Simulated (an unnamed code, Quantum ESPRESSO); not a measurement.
# Tuning the work function of W(100), part 4 of 7

Which overlayers raise and which lower the work function of W(100), and does electronegativity predict it?

Quantum ESPRESSO 7.5; plane-wave DFT, PBE, GBRV ultrasoft pseudopotentials; geometry by the unnamed code with PAW datasets.

So far. Step 5 (Geometry from the unnamed code, Cu overlayer): The relaxation lowers the energy by 67 meV an atom. Held were the atoms numbered 1, 2 and 3; the forces quoted are those on the free ones. Step 6 (Ground state, Cu overlayer): More iterations help only where the error still falls; otherwise the mixing, the start or the set-up has to change.

**7. Relaxation with the unnamed code, Ag overlayer**

Level of this step: plane-wave DFT, PBE, unnamed-code PAW (unnamed code).

System of this step: W(100), 5 layers, one monolayer of Ag on hollow sites. The cell holds 6 atoms: 5 W and 1 Ag. Its edges and angles: a = 3.160 Å, b = 3.160 Å, c = 25.320 Å, α = 90.0°, β = 90.0°, γ = 90.0°. It derives from W. Vacuum lies along c.

File input.yaml:

```yaml
crystal:
  lattice:
    - [3.16, 0.0, 0.0]
    - [0.0, 3.16, 0.0]
    - [0.0, 0.0, 25.32]
  atoms:
    - { symbol: W, position: [0.0, 0.0, 0.3278041074] }
    - { symbol: W, position: [0.5, 0.5, 0.3902053712] }
    - { symbol: W, position: [0.0, 0.0, 0.4526066351] }
    - { symbol: W, position: [0.5, 0.5, 0.5150078989] }
    - { symbol: W, position: [0.0, 0.0, 0.5774091627] }
    - { symbol: Ag, position: [0.5, 0.5, 0.6605551078] }
kpoints:
  mp_grid: { grid: [8, 8, 1] }
hamiltonian:
  xc: pbe
scf:
  occupations: { method: fermi_dirac, width: 0.1 }
  convergence: { dr2_threshold: 1.0e-08 }
efield:
  axis: 3
  dipole_correction: true
  ramp_position: 0.97
  ramp_width: 0.04
relax:
  f_tol: 0.01
  constraints: [{ sites: [0, 1, 2] }]
output:
  write_potential: true
  write_density: true
  volumetric_format: npy
```

Started as:

```sh
dft run input.yaml --threads 4 --pin off --max-ram 8192MiB --backend cpu --events-out ev --progress --plain --runs-dir out
```

Numbers of over 12 decimals in the logs are rounded to 6 here.

The log of the run:

```text
[...]
Crystal: 6 atoms, lattice volume = 252.835 Å³
Basis set: ecut = 420 eV, 4957 PW (Γ), exchange–correlation on 48×48×360 points (8 copies of the dense FFT grid, shifted against one another)
Bands: 54, of which v1, the nominal top of the filled ones, is band 45 counted from 1 (44 counted from 0)
Symmetry: 8 space group operations
[...]
F+E_penalty+E_count = -59510.23229551 eV   max|allowed force component| = 2.319e-3 eV/Å
  atoms:
    - { symbol: W, position: [0.0, 0.0, 0.327804] }
    - { symbol: W, position: [0.500000, 0.500000, 0.390205] }
    - { symbol: W, position: [0.0, 0.0, 0.452607] }
    - { symbol: W, position: [0.500000, 0.500000, 0.515831] }
    - { symbol: W, position: [-2.134581778387283e-18, 0, 0.576038] }
    - { symbol: Ag, position: [0.500000, 0.500000, 0.650721] }
[key lines of the parts left out:]
SCF converged after 7 iterations
Free energy (F): -59510.232296 eV
Fermi energy:    5.660955 eV
Dipole field:    D = -0.003163 V/Å  (p = -0.004419 e·Å, saw-weighted, corrected)
Work function:   Φ+ = 4.3157 eV   Φ− = 4.2356 eV
```

Wall time 21 s (4 threads of Arm Neoverse V2, shared host); peak memory 0.69 GiB.

Step by step:

| step | energy less that of the first step (eV) | largest force component (eV/Å) |
| --- | --- | --- |
| 1 | 0.0000 | 0.7319 |
| 2 | -0.0685 | 0.8569 |
| 3 | -0.0919 | 0.2485 |
| 4 | -0.0967 | 0.0333 |
| 5 | -0.0968 | 0.0023 |

The atoms that moved most (Å):

| atom | dx | dy | dz | length |
| --- | --- | --- | --- | --- |
| Ag6 | 0.000 | 0.000 | -0.249 | 0.249 |
| W5 | 0.000 | 0.000 | -0.035 | 0.035 |
| W4 | 0.000 | 0.000 | 0.021 | 0.021 |

The relaxed structure:

```xyz
6
Lattice="3.1600 0.0000 0.0000 0.0000 3.1600 0.0000 0.0000 0.0000 25.3200" Properties=species:S:1:pos:R:3
W     0.0000    0.0000    8.3000
W     1.5800    1.5800    9.8800
W     0.0000    0.0000   11.4600
W     1.5800    1.5800   13.0608
W     0.0000    0.0000   14.5853
Ag    1.5800    1.5800   16.4762
```

The relaxation lowers the energy by 16 meV an atom. Held were the atoms numbered 1, 2 and 3; the forces quoted are those on the free ones.

Read from the output:

```
free energy                     : -59510.2323 eV
energy at zero smearing         : -59510.1402 eV
smearing term TS                : 0.1841 eV
Fermi energy                    : 5.661 eV
work function of the upper face : 4.316 eV
work function of the lower face : 4.236 eV
dipole along the normal         : -0.004419 e·Å
```

**8. Self-consistent run, Ag overlayer**

Level of this step: plane-wave DFT, PBE, GBRV ultrasoft pseudopotentials (Quantum ESPRESSO 7.5).

File Ag.esm.in:

```
&control
  prefix = 'Ag.esm'
  outdir = './out'
  pseudo_dir = './pseudo'
  calculation = 'scf'
  tprnfor = .true.
/
&system
  ibrav = 0
  nat = 6
  ntyp = 2
  ecutwfc = 40
  ecutrho = 200
  occupations = 'smearing'
  smearing = 'mv'
  degauss = 0.02
  assume_isolated = 'esm'
  esm_bc = 'bc1'
/
&electrons
  conv_thr = 1e-07
  mixing_beta = 0.4
  electron_maxstep = 120
  mixing_mode = 'local-TF'
/
ATOMIC_SPECIES
  W   183.8400  w_pbe_v1.2.uspp.F.UPF
  Ag  107.8682  ag_pbe_v1.4.uspp.F.UPF
CELL_PARAMETERS angstrom
  3.16000000000000 0.00000000000000 0.00000000000000
  0.00000000000000 3.16000000000000 0.00000000000000
  0.00000000000000 0.00000000000000 25.32000000000000
ATOMIC_POSITIONS crystal
  W   0.000000000000 0.000000000000 -0.161458262689
  W   0.500000000000 0.500000000000 -0.099056998889
  W   0.000000000000 0.000000000000 -0.036655734989
  W   0.500000000000 0.500000000000 0.026568376015
  W   -0.000000000000 0.000000000000 0.086775633352
  Ag  0.500000000000 0.500000000000 0.161458262689
K_POINTS automatic
  8 8 1 0 0 0
```

Started as:

```sh
OMP_NUM_THREADS=1 mpirun -n 4 pw.x -nk 4 -in Ag.esm.in > Ag.esm.out
```

The log of the run:

```text
[banner, memory and clock lines left out]
Program PWSCF v.7.5 starts

          URL

     Message from routine setup:
     using ibrav=0 with symmetry is DISCOURAGED, use correct ibrav instead

     G-vector sticks info

     bravais-lattice index     =            0
     lattice parameter (alat)  =       5.9715  a.u.
     unit-cell volume          =    1706.2178 (a.u.)^3
     number of atoms/cell      =            6
     number of atomic types    =            2
     number of electrons       =        89.00
     number of Kohn-Sham states=           54
     kinetic-energy cutoff     =      40.0000  Ry
     charge density cutoff     =     200.0000  Ry
     scf convergence threshold =      1.0E-07
     mixing beta               =       0.4000
     number of iterations used =            8  local-TF  mixing
     Exchange-correlation=  SLA  PW   PBX  PBC
                           (   1   4   3   4   0   0   0)

     Effective Screening Medium Method
     Boundary Conditions: Vacuum-Slab-Vacuum
     total charge in unit cell        =   0.0000
     grid points for fit at edges     =        4

     celldm(1)=   5.971535  celldm(2)=   0.000000  celldm(3)=   0.000000
     celldm(4)=   0.000000  celldm(5)=   0.000000  celldm(6)=   0.000000

     crystal axes: (cart. coord. in units of alat)
               a(1) = (   1.000000   0.000000   0.000000 )
               a(2) = (   0.000000   1.000000   0.000000 )
               a(3) = (   0.000000   0.000000   8.012658 )

     reciprocal axes: (cart. coord. in units 2 pi/alat)
               b(1) = (  1.000000  0.000000  0.000000 )
               b(2) = (  0.000000  1.000000  0.000000 )
               b(3) = (  0.000000  0.000000  0.124803 )

     PseudoPot. # 1 for W  read from file:
     ./pseudo/w_pbe_v1.2.uspp.F.UPF
     Pseudo is Ultrasoft + core correction, Zval = 14.0
     Generated by new atomic code, or converted to UPF format
     Using radial grid of  923 points,  8 beta functions with:
                l(1) =   0
                l(2) =   0
                l(3) =   0
                l(4) =   1
                l(5) =   1
                l(6) =   2
                l(7) =   2
                l(8) =   3
     Q(r) pseudized with  6 coefficients,  rinner =    1.350   1.350   1.350
                                                       1.350   1.350   1.350
                                                       1.350

     PseudoPot. # 2 for Ag read from file:
     ./pseudo/ag_pbe_v1.4.uspp.F.UPF
     Pseudo is Ultrasoft + core correction, Zval = 19.0
     Generated by new atomic code, or converted to UPF format
     Using radial grid of  887 points,  6 beta functions with:
                l(1) =   0
                l(2) =   0
                l(3) =   1
                l(4) =   1
                l(5) =   2
                l(6) =   2
     Q(r) pseudized with  6 coefficients,  rinner =    1.300   1.300   1.300
                                                       1.300   1.300

     atomic species   valence    mass     pseudopotential
     W                14.00   183.84000     W ( 1.00)
     Ag               19.00   107.86820     Ag( 1.00)

      8 Sym. Ops. (no inversion) found

   Cartesian axes

     site n.     atom                  positions (alat units)
         1        W      tau(   1) = (   0.0000000   0.0000000  -1.2937099  )
         2        W      tau(   2) = (   0.5000000   0.5000000  -0.7937099  )
         3        W      tau(   3) = (   0.0000000   0.0000000  -0.2937099  )
         4        W      tau(   4) = (   0.5000000   0.5000000   0.2128833  )
         5        W      tau(   5) = (   0.0000000   0.0000000   0.6953035  )
         6        Ag     tau(   6) = (   0.5000000   0.5000000   1.2937099  )

     number of k points=    15  Marzari-Vanderbilt smearing, width (Ry)=  0.0200
                       cart. coord. in units 2pi/alat
        k(    1) = (   0.0000000   0.0000000   0.0000000), wk =   0.0312500
        k(    2) = (   0.0000000   0.1250000   0.0000000), wk =   0.1250000
        k(    3) = (   0.0000000   0.2500000   0.0000000), wk =   0.1250000
        k(    4) = (   0.0000000   0.3750000   0.0000000), wk =   0.1250000
        k(    5) = (   0.0000000  -0.5000000   0.0000000), wk =   0.0625000
        k(    6) = (   0.1250000   0.1250000   0.0000000), wk =   0.1250000
        k(    7) = (   0.1250000   0.2500000   0.0000000), wk =   0.2500000
        k(    8) = (   0.1250000   0.3750000   0.0000000), wk =   0.2500000
        k(    9) = (   0.1250000  -0.5000000   0.0000000), wk =   0.1250000
        k(   10) = (   0.2500000   0.2500000   0.0000000), wk =   0.1250000
        k(   11) = (   0.2500000   0.3750000   0.0000000), wk =   0.2500000
        k(   12) = (   0.2500000  -0.5000000   0.0000000), wk =   0.1250000
        k(   13) = (   0.3750000   0.3750000   0.0000000), wk =   0.1250000
        k(   14) = (   0.3750000  -0.5000000   0.0000000), wk =   0.1250000
        k(   15) = (  -0.5000000  -0.5000000   0.0000000), wk =   0.0312500

     Dense  grid:    81503 G-vectors     FFT dimensions: (  27,  27, 216)

     Smooth grid:    57953 G-vectors     FFT dimensions: (  25,  25, 200)

     Initial potential from superposition of free atoms

     starting charge      87.9983, renormalised to      89.0000

     negative rho (up, down):  3.209E-01 0.000E+00
     Starting wfcs are   78 randomized atomic wfcs

     Self-consistent Calculation

     iteration #  1     ecut=    40.00 Ry     beta= 0.40
     Davidson diagonalization with overlap
     c_bands:  5 eigenvalues not converged
     c_bands:  3 eigenvalues not converged
     ethr =  1.00E-02,  avg # of iterations = 14.1

     negative rho (up, down):  4.208E-01 0.000E+00

     total energy              =   -1085.70489658 Ry
     estimated scf accuracy    <     470.35811811 Ry

     iteration #  2     ecut=    40.00 Ry     beta= 0.40
     Davidson diagonalization with overlap
     ethr =  1.00E-02,  avg # of iterations =  3.3

     negative rho (up, down):  4.318E-01 0.000E+00

     total energy              =   -1088.44865540 Ry
     estimated scf accuracy    <      66.79652612 Ry

     iteration #  3     ecut=    40.00 Ry     beta= 0.40
     Davidson diagonalization with overlap
     ethr =  1.00E-02,  avg # of iterations =  1.3

     negative rho (up, down):  4.304E-01 0.000E+00

     total energy              =   -1090.69069905 Ry
     estimated scf accuracy    <      45.74871733 Ry

     iteration #  4     ecut=    40.00 Ry     beta= 0.40
     Davidson diagonalization with overlap
     ethr =  1.00E-02,  avg # of iterations =  1.2

[...]
k = 0.0000-0.5000 0.0000 (  7184 PWs)   bands (ev):

   -96.1571 -78.3640 -78.2864 -78.2734 -78.1525 -78.0666 -59.6537 -59.6223
   -59.6007 -43.1416 -43.1007 -42.8724 -42.7698 -42.6079 -42.4998 -42.4835
   -42.3177 -42.2917 -42.2822 -42.2053 -42.1969 -42.0466 -41.9892 -41.9202
   -10.1446 -10.1385  -9.7166  -9.4940  -9.1192  -8.5104  -8.5103  -8.4871
    -8.3323  -7.8422  -7.2557  -7.1330  -6.8176  -6.5577  -5.9386  -5.8394
    -5.7901  -5.5057  -4.7154  -4.4174  -4.2174  -4.1423  -3.4075  -3.2028
    -2.7828  -2.7305  -2.3675  -2.0039  -1.5276  -0.9394

          k = 0.1250 0.1250 0.0000 (  7287 PWs)   bands (ev):

   -96.1581 -78.3920 -78.3059 -78.2923 -78.1331 -78.0507 -59.6290 -59.6289
   -59.6024 -42.8843 -42.8680 -42.8281 -42.7269 -42.5841 -42.5797 -42.5628
   -42.4174 -42.4056 -42.1546 -42.1183 -42.0688 -42.0243 -41.9414 -41.9344
   -12.5089 -11.0635  -9.5564  -9.3428  -9.2952  -9.0390  -8.9162  -8.3983
    -8.3509  -8.2551  -8.1290  -8.0819  -6.8589  -6.4944  -6.0873  -5.9553
    -5.8933  -5.1475  -4.8330  -4.7441  -4.5276  -4.2419  -3.4753  -3.4108
    -3.1961  -2.6667  -2.3632  -2.0056  -1.8735  -1.7782

          k = 0.1250 0.2500 0.0000 (  7281 PWs)   bands (ev):

   -96.1576 -78.3799 -78.2979 -78.2846 -78.1395 -78.0564 -59.6391 -59.6281
   -59.6016 -42.9753 -42.9600 -42.8105 -42.7210 -42.6789 -42.5810 -42.5126
   -42.4357 -42.3981 -42.2054 -42.1113 -42.1024 -42.0129 -41.9649 -41.9517
   -11.5935 -10.4233  -9.4234  -9.1622  -8.9357  -8.7760  -8.4602  -8.3668
    -8.3395  -8.2433  -8.2159  -7.3569  -6.8156  -6.6657  -6.6369  -6.2377
    -6.1598  -5.3666  -5.3277  -4.7574  -4.4954  -4.1208  -3.6635  -3.2585
    -2.7050  -2.5309  -2.4806  -1.9935  -1.7964  -1.5145

          k = 0.1250 0.3750 0.0000 (  7253 PWs)   bands (ev):

   -96.1571 -78.3677 -78.2892 -78.2760 -78.1473 -78.0626 -59.6492 -59.6272
   -59.6007 -43.0704 -43.0406 -42.8631 -42.7424 -42.6952 -42.5283 -42.5196
   -42.4312 -42.3668 -42.2284 -42.1812 -42.0687 -42.0616 -41.9788 -41.9615
   -10.4164  -9.9449  -9.6067  -9.1186  -8.9181  -8.6990  -8.5819  -8.3996
    -8.1728  -7.9274  -7.6987  -7.2447  -7.0811  -6.6559  -6.2422  -6.2198
    -5.7415  -5.3971  -5.1017  -4.6982  -4.4450  -4.0170  -3.7764  -3.2759
    -2.8519  -2.4611  -2.3543  -1.8900  -1.3746  -1.1170

          k = 0.1250-0.5000 0.0000 (  7286 PWs)   bands (ev):

   -96.1569 -78.3627 -78.2851 -78.2721 -78.1512 -78.0653 -59.6536 -59.6269
   -59.6004 -43.1082 -43.0699 -42.8979 -42.7718 -42.6935 -42.5348 -42.4924
   -42.3735 -42.3427 -42.2889 -42.1771 -42.1269 -42.0397 -41.9953 -41.9587
    -9.8267  -9.7879  -9.5830  -9.2848  -8.9386  -8.6987  -8.5566  -8.3973
    -8.3923  -7.8127  -7.3552  -7.3054  -7.0322  -6.7556  -6.4622  -5.8621
    -5.3896  -5.2405  -4.8849  -4.2973  -4.2806  -4.1278  -3.9388  -3.2705
    -2.5558  -2.5363  -2.2842  -1.5210  -1.3664  -1.2157

          k = 0.2500 0.2500 0.0000 (  7281 PWs)   bands (ev):

   -96.1571 -78.3714 -78.2917 -78.2784 -78.1425 -78.0586 -59.6384 -59.6381
   -59.6007 -42.9568 -42.9492 -42.8938 -42.7462 -42.6917 -42.6868 -42.4854
   -42.4786 -42.4634 -42.2152 -42.1048 -42.0720 -42.0451 -42.0083 -41.9495
   -10.8458  -9.6950  -8.9879  -8.9088  -8.8783  -8.5440  -8.4479  -8.2223
    -8.0572  -8.0250  -7.7392  -7.4473  -7.1235  -7.1142  -6.8610  -6.6930
    -6.4619  -6.1218  -5.2352  -4.5330  -4.4770  -4.3306  -3.8302  -3.0564
    -2.2183  -1.9298  -1.8947  -1.7989  -1.6212  -1.3795

          k = 0.2500 0.3750 0.0000 (  7315 PWs)   bands (ev):

   -96.1566 -78.3629 -78.2850 -78.2718 -78.1461 -78.0609 -59.6485 -59.6376
   -59.5999 -43.0219 -42.9893 -42.9250 -42.7978 -42.7509 -42.5871 -42.5581
   -42.4841 -42.4609 -42.2121 -42.1403 -42.0811 -42.0578 -42.0289 -41.9745
   -10.0299  -9.3145  -9.0213  -8.9634  -8.8682  -8.6486  -8.3919  -8.3355
    -8.1888  -7.8363  -7.3612  -7.1284  -7.1048  -6.9495  -6.8602  -6.5163
    -6.2085  -5.9504  -5.0002  -4.6372  -4.2063  -4.0383  -3.5005  -2.8176
    -2.5534  -1.9829  -1.7474  -1.3099  -1.1724  -1.0003

          k = 0.2500-0.5000 0.0000 (  7344 PWs)   bands (ev):

   -96.1564 -78.3594 -78.2821 -78.2690 -78.1479 -78.0620 -59.6528 -59.6374
   -59.5995 -43.0291 -43.0209 -42.9827 -42.8108 -42.7637 -42.5779 -42.4886
   -42.4818 -42.4429 -42.3208 -42.1135 -42.0725 -42.0552 -42.0361 -42.0072
    -9.5594  -9.3257  -9.2005  -9.0149  -8.9757  -8.7138  -8.4506  -8.3045
    -8.2965  -7.9270  -7.2896  -7.1582  -7.0241  -6.9922  -6.3232  -6.1826
    -6.1530  -5.2696  -4.9534  -4.4773  -4.2508  -3.5397  -3.3957  -2.6584
    -2.5309  -2.0166  -1.8448  -1.1756  -1.0435  -0.7766

          k = 0.3750 0.3750 0.0000 (  7350 PWs)   bands (ev):

   -96.1561 -78.3581 -78.2808 -78.2676 -78.1450 -78.0593 -59.6479 -59.6477
   -59.5991 -43.0834 -43.0207 -42.9151 -42.7976 -42.7496 -42.6171 -42.5505
   -42.5484 -42.4827 -42.2392 -42.1743 -42.1409 -42.0859 -42.0264 -41.9634
    -9.8891  -9.4377  -9.1411  -9.0281  -9.0080  -8.6714  -8.1011  -7.8713
    -7.6886  -7.6674  -7.5442  -7.2598  -7.0698  -6.7395  -6.6925  -6.3837
    -6.2561  -5.9502  -4.5921  -3.7978  -3.6890  -3.5448  -3.0175  -2.5866
    -2.0969  -1.5544  -1.2735  -1.2544  -1.0532  -0.9218

          k = 0.3750-0.5000 0.0000 (  7348 PWs)   bands (ev):

   -96.1559 -78.3561 -78.2790 -78.2659 -78.1446 -78.0586 -59.6519 -59.6475
   -59.5987 -43.0940 -43.0917 -42.9030 -42.8208 -42.6960 -42.6057 -42.5689
   -42.5308 -42.4711 -42.2984 -42.2443 -42.1205 -42.1095 -41.9920 -41.9805
    -9.8208  -9.6742  -9.2530  -9.0933  -9.0143  -8.7288  -8.1236  -7.8523
    -7.7343  -7.5633  -7.4352  -7.3664  -6.9996  -6.8925  -6.4596  -6.3222
    -5.7329  -5.5759  -3.9896  -3.5769  -3.4428  -2.7369  -2.5877  -2.4038
    -1.8604  -1.6237  -1.2274  -1.0180  -0.8489  -0.6607

          k =-0.5000-0.5000 0.0000 (  7320 PWs)   bands (ev):

   -96.1557 -78.3548 -78.2777 -78.2645 -78.1432 -78.0572 -59.6515 -59.6515
   -59.5983 -43.1353 -43.1353 -42.8413 -42.8413 -42.6539 -42.5797 -42.5797
   -42.5507 -42.4672 -42.3722 -42.2530 -42.1554 -42.1554 -41.9684 -41.9684
    -9.9603  -9.8384  -9.3528  -9.0905  -9.0904  -8.7729  -8.1197  -7.7370
    -7.7370  -7.4690  -7.2969  -7.2956  -7.2956  -6.6629  -6.5125  -6.5125
    -5.1914  -5.1914  -3.1018  -3.1018  -2.3932  -2.1134  -2.0841  -2.0841
    -1.6310  -1.5070  -1.0586  -1.0421  -0.8906  -0.6818

     the Fermi energy is    -4.2758 ev

!    total energy              =   -1090.97402689 Ry
     estimated scf accuracy    <       0.00000004 Ry
     smearing contrib. (-TS)   =       0.00070098 Ry
     internal energy E=F+TS    =   -1090.97472787 Ry

     The total energy is F=E-TS. E is the sum of the following terms:
     one-electron contribution =   17301.54731285 Ry
     hartree contribution      =   -8682.39699386 Ry
     xc contribution           =    -234.81670979 Ry
     ewald contribution        =   -9475.30833708 Ry

     convergence has been achieved in  63 iterations

     negative rho (up, down):  3.314E-01 0.000E+00

     Forces acting on atoms (cartesian axes, Ry/au):

     atom    1 type  1   force =     0.00000000    0.00000000    0.05117593
     atom    2 type  1   force =     0.00000000    0.00000000   -0.05781500
     atom    3 type  1   force =     0.00000000    0.00000000    0.00645098
     atom    4 type  1   force =     0.00000000    0.00000000   -0.00083746
     atom    5 type  1   force =     0.00000000    0.00000000    0.00039640
     atom    6 type  2   force =     0.00000000    0.00000000    0.00060612

     Total force =     0.077488     Total SCF correction =     0.001039

     XML data file, charge density, pseudopotentials, collected wavefunctions

Note: The following floating-point exceptions are signalling: IEEE_DIVIDE_BY_ZERO IEEE_UNDERFLOW_FLAG
Note: The following floating-point exceptions are signalling: IEEE_DIVIDE_BY_ZERO IEEE_UNDERFLOW_FLAG
Note: The following floating-point exceptions are signalling: IEEE_DIVIDE_BY_ZERO IEEE_UNDERFLOW_FLAG
Note: The following floating-point exceptions are signalling: IEEE_DIVIDE_BY_ZERO IEEE_UNDERFLOW_FLAG
```

Numbers from this step:

- free energy: -14843.4578 eV
- Fermi energy: -4.276 eV
- vacuum line at the lower end of the cell, over the Fermi level: 4.229 eV
- vacuum line at the upper end of the cell, over the Fermi level: 4.323 eV

The potential energy, planar mean oscillates, so the rows of the table below give means over windows of 1.58 Å about each position, cut where the curve ends. Its maxima inside the range that stand out by 2 % of the span (Å: eV): -3.3: -7.99, -1.8: -8.55, -0.1: -8.22, 1.4: -8.85, 3.2: -3.06. Its minima: -4.0: -10.2, -2.5: -10.7, -0.9: -10.8, 0.7: -10.7, 2.1: -10.5, 4.1: -15.4.

Electrostatic potential energy of an electron; zero at the Fermi level. The potential energy, planar mean by z; means over each step:

| z (Å) | potential energy, planar mean (eV) |
| --- | --- |
| -11.87 | 4.23 |
| -10.29 | 4.23 |
| -8.71 | 4.23 |
| -7.13 | 4.14 |
| -5.55 | 1.56 |
| -3.97 | -8.59 |
| -2.39 | -9.54 |
| -0.81 | -9.58 |
| 0.77 | -9.64 |
| 2.35 | -8.30 |
| 3.93 | -9.02 |
| 5.51 | 2.63 |
| 7.09 | 4.29 |
| 8.67 | 4.32 |
| 10.25 | 4.32 |
| 11.83 | 4.32 |

The covered face stands at 4.32 eV against 4.14 eV when clean.

Inside the slab this potential holds the local part of the pseudopotentials, which can be repulsive at the nuclei; only its value in the vacuum has a meaning of its own.

[end of part 4 of 7]

[Logs are printed without paths, hosts, clocks, repeated set-up lines and the standing remarks that a program may print on its own settings, such as how far it seeks lower states.]

[Hosts, paths, dates, database ids (printed as entryN), source tags and the programs' standing remarks are cut or masked in the printed files.]

[Maps of the electrostatic potential energy from the unnamed code leave out the sawtooth potential of an applied field or a dipole correction, so their vacuum need not be flat; planar profiles and work functions include it.]
